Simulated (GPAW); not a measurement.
# 1T-SiSe2 monolayer: simulated STM images

What would a tunnelling microscope show on 1T-SiSe2 monolayer?

Program: GPAW 26.7.0. Level of theory: GPAW, PAW setups; layer in a repeated cell with vacuum, relaxation of atoms and in-plane cell, in the first sound run; inputs show where later runs differ. Results are calculated unless marked as measured.

Most raw output is cut from this account.

**1. The structure**

The cell holds 3 atoms: 2 Se and 1 Si. Its edges and angles: a = 3.510 Å, b = 3.510 Å, c = 17.808 Å, α = 90.0°, β = 90.0°, γ = 120.0°. Vacuum lies along c.

**2. Relaxing the atoms**

The atoms are relaxed first, since the surface dipole, and with it the work function, follows the positions of the outer layers.

Input file run.py:

```python
import json
import numpy as np
from ase import Atoms
from ase.filters import FrechetCellFilter
from ase.optimize import BFGS
from gpaw import GPAW, PW

slab = Atoms(
    ['Se', 'Si', 'Se'],
    positions=[
        [1.75500, 1.01325, 8.00000],
        [0.00000, 0.00000, 8.90402],
        [-0.00000, 2.02650, 9.80805]],
    cell=[[3.51, 0.0, 0.0], [-1.755, 3.03975, 0.0], [0.0, 0.0, 17.808]],
    pbc=[True, True, True])

slab.calc = GPAW(mode=PW(600), xc='PBE', kpts={'size': (9, 9, 1), 'gamma': True},
                 occupations={'name': 'fermi-dirac', 'width': 0.05}, nbands='200%',
                 convergence={'density': 1e-05}, maxiter=200,
                 symmetry={'tolerance': 1e-3}, txt='slab.txt')
result = {}
# The in-plane cell is free; stress needs a cell that repeats along all three vectors
path = []
opt = BFGS(FrechetCellFilter(slab, mask=[1, 1, 0, 0, 0, 1]), maxstep=0.2)
opt.attach(lambda: path.append((slab.get_potential_energy(), slab.positions.tolist(), slab.get_forces().tolist())))
result['relaxed'] = bool(opt.run(fmax=0.02, steps=45))
result['path'] = path
result['cell'] = slab.cell.tolist()
print('in-plane lattice', slab.cell.cellpar().round(4)[[0, 1, 5]])
energy = slab.get_potential_energy()
fermi = slab.calc.get_fermi_level()
v = slab.calc.get_electrostatic_potential().mean((0, 1)) - fermi
n = slab.calc.get_pseudo_density().mean((0, 1))
L = slab.cell[2, 2]
z = np.arange(len(v)) * L / len(v)
low, high = slab.positions[:, 2].min(), slab.positions[:, 2].max()
below, above = np.interp([low - 5.8, high + 5.8], z, v)
slopes = [np.interp(x, z, np.gradient(v, z)) for x in (low - 5.8, high + 5.8)]
eps = np.array([[slab.calc.get_eigenvalues(k, s) for k in range(len(slab.calc.get_ibz_k_points()))]
                for s in range(slab.calc.get_number_of_spins())]) - fermi
top, bottom = eps[eps < 0].max(), eps[eps > 0].min()
dipole = slab.get_dipole_moment()[2]
print(f'energy {energy:.4f} eV, Fermi level {fermi:.4f} eV, dipole {dipole:.5f} e A')
print(f'potential 5.8 A off the faces, from the Fermi level: lower {below:.4f} eV, upper {above:.4f} eV')
print(f'slope of the potential there: lower {slopes[0]:.5f}, upper {slopes[1]:.5f} eV/A')
print(f'nearest levels on the mesh: {top:.4f} and {bottom:.4f} eV')
print('magnetic moment', round(slab.get_magnetic_moment(), 3))
result.update(energy=energy, fermi=fermi, dipole=dipole, below=below, above=above, slopes=slopes, edges=[top, bottom],
              z=z.tolist(), v=v.tolist(), n=n.tolist(), positions=slab.positions.tolist(),
              forces=slab.get_forces(apply_constraint=False).tolist(), moments=slab.get_magnetic_moments().tolist())
json.dump(result, open('result.json', 'w'))
```

The run is started by

```bash
OMP_NUM_THREADS=1 OPENBLAS_NUM_THREADS=1 python run.py
```

The job ended after 3.4 min (1 thread of Arm Neoverse V2, shared host; peak memory 0.31 GiB).

Numbers from this step:

- dipole along the normal: 5.74e-4 e·Å
- levels nearest the Fermi level on the mesh: -0.2863, 0.2793 eV from the Fermi level

Electrostatic potential energy of an electron (without an applied field's), less the Fermi level, planar mean against z:

```
z (Å)  electrostatic potential energy of an electron (without an applied field's), less the Fermi level, planar mean (eV)
  0.0                                                                                                                5.39
  0.5                                                                                                                5.39
  1.0                                                                                                                5.39
  1.5                                                                                                                5.39
  2.0                                                                                                                5.39
  2.5                                                                                                                5.39
  3.0                                                                                                                5.39
  3.5                                                                                                                5.39
  4.0                                                                                                                5.39
  4.5                                                                                                                5.38
  5.0                                                                                                                5.36
  5.5                                                                                                                5.25
  6.0                                                                                                                4.76
  6.5                                                                                                                2.60
  7.0                                                                                                               -5.84
  7.5                                                                                                               -17.6
  8.0                                                                                                               -7.05
  8.5                                                                                                               -7.49
  9.0                                                                                                               -11.4
  9.5                                                                                                               -5.56
 10.0                                                                                                               -11.2
 10.5                                                                                                               -15.4
 11.0                                                                                                               -1.35
 11.5                                                                                                                3.80
 12.0                                                                                                                5.03
 12.5                                                                                                                5.30
 13.0                                                                                                                5.37
 13.5                                                                                                                5.38
 14.0                                                                                                                5.38
 14.5                                                                                                                5.38
 15.0                                                                                                                5.39
 15.5                                                                                                                5.39
 16.0                                                                                                                5.39
 16.5                                                                                                                5.39
 17.0                                                                                                                5.39
 17.5                                                                                                                5.39
```

The pseudo valence density, planar mean oscillates, so the rows of the table below give means over windows of 0.85 Å about each position, cut where the curve ends. Its maxima inside the range that stand out by 2 % of the span (Å: e/Å³): 7.12: 0.339, 7.97: 0.427, 9.84: 0.427, 10.68: 0.339. Its minima: 7.46: 0.196, 8.99: 0.209, 10.35: 0.196.

The pseudo valence density, planar mean by z; means over each step:

z (Å), pseudo valence density, planar mean (e/Å³) and a bar:
```
     2.97      0.000 
     3.82      0.000 
     4.67      0.001 
     5.52      0.010 #
     6.37      0.110 #########
     7.22      0.278 #######################
     8.07      0.370 ##############################
     8.92      0.241 ####################
     9.77      0.370 ##############################
    10.62      0.275 ######################
    11.47      0.099 ########
    12.32      0.009 #
    13.17      0.001 
    14.02      0.000 
    14.87      0.000
```

The relaxation lowered the energy of the cell by 3.82 eV (energies extrapolated to zero smearing; the optimiser's log prints free energies). The largest force left on a free atom is 8.6e-4 eV/Å.

[end of part 1 of 2]

[Logs are printed without paths, hosts, clocks, repeated set-up lines and the standing remarks that a program may print on its own settings, such as how far it seeks lower states.]

[Hosts, paths, dates, database ids (printed as entryN), source tags and the programs' standing remarks are cut or masked in the printed files.]
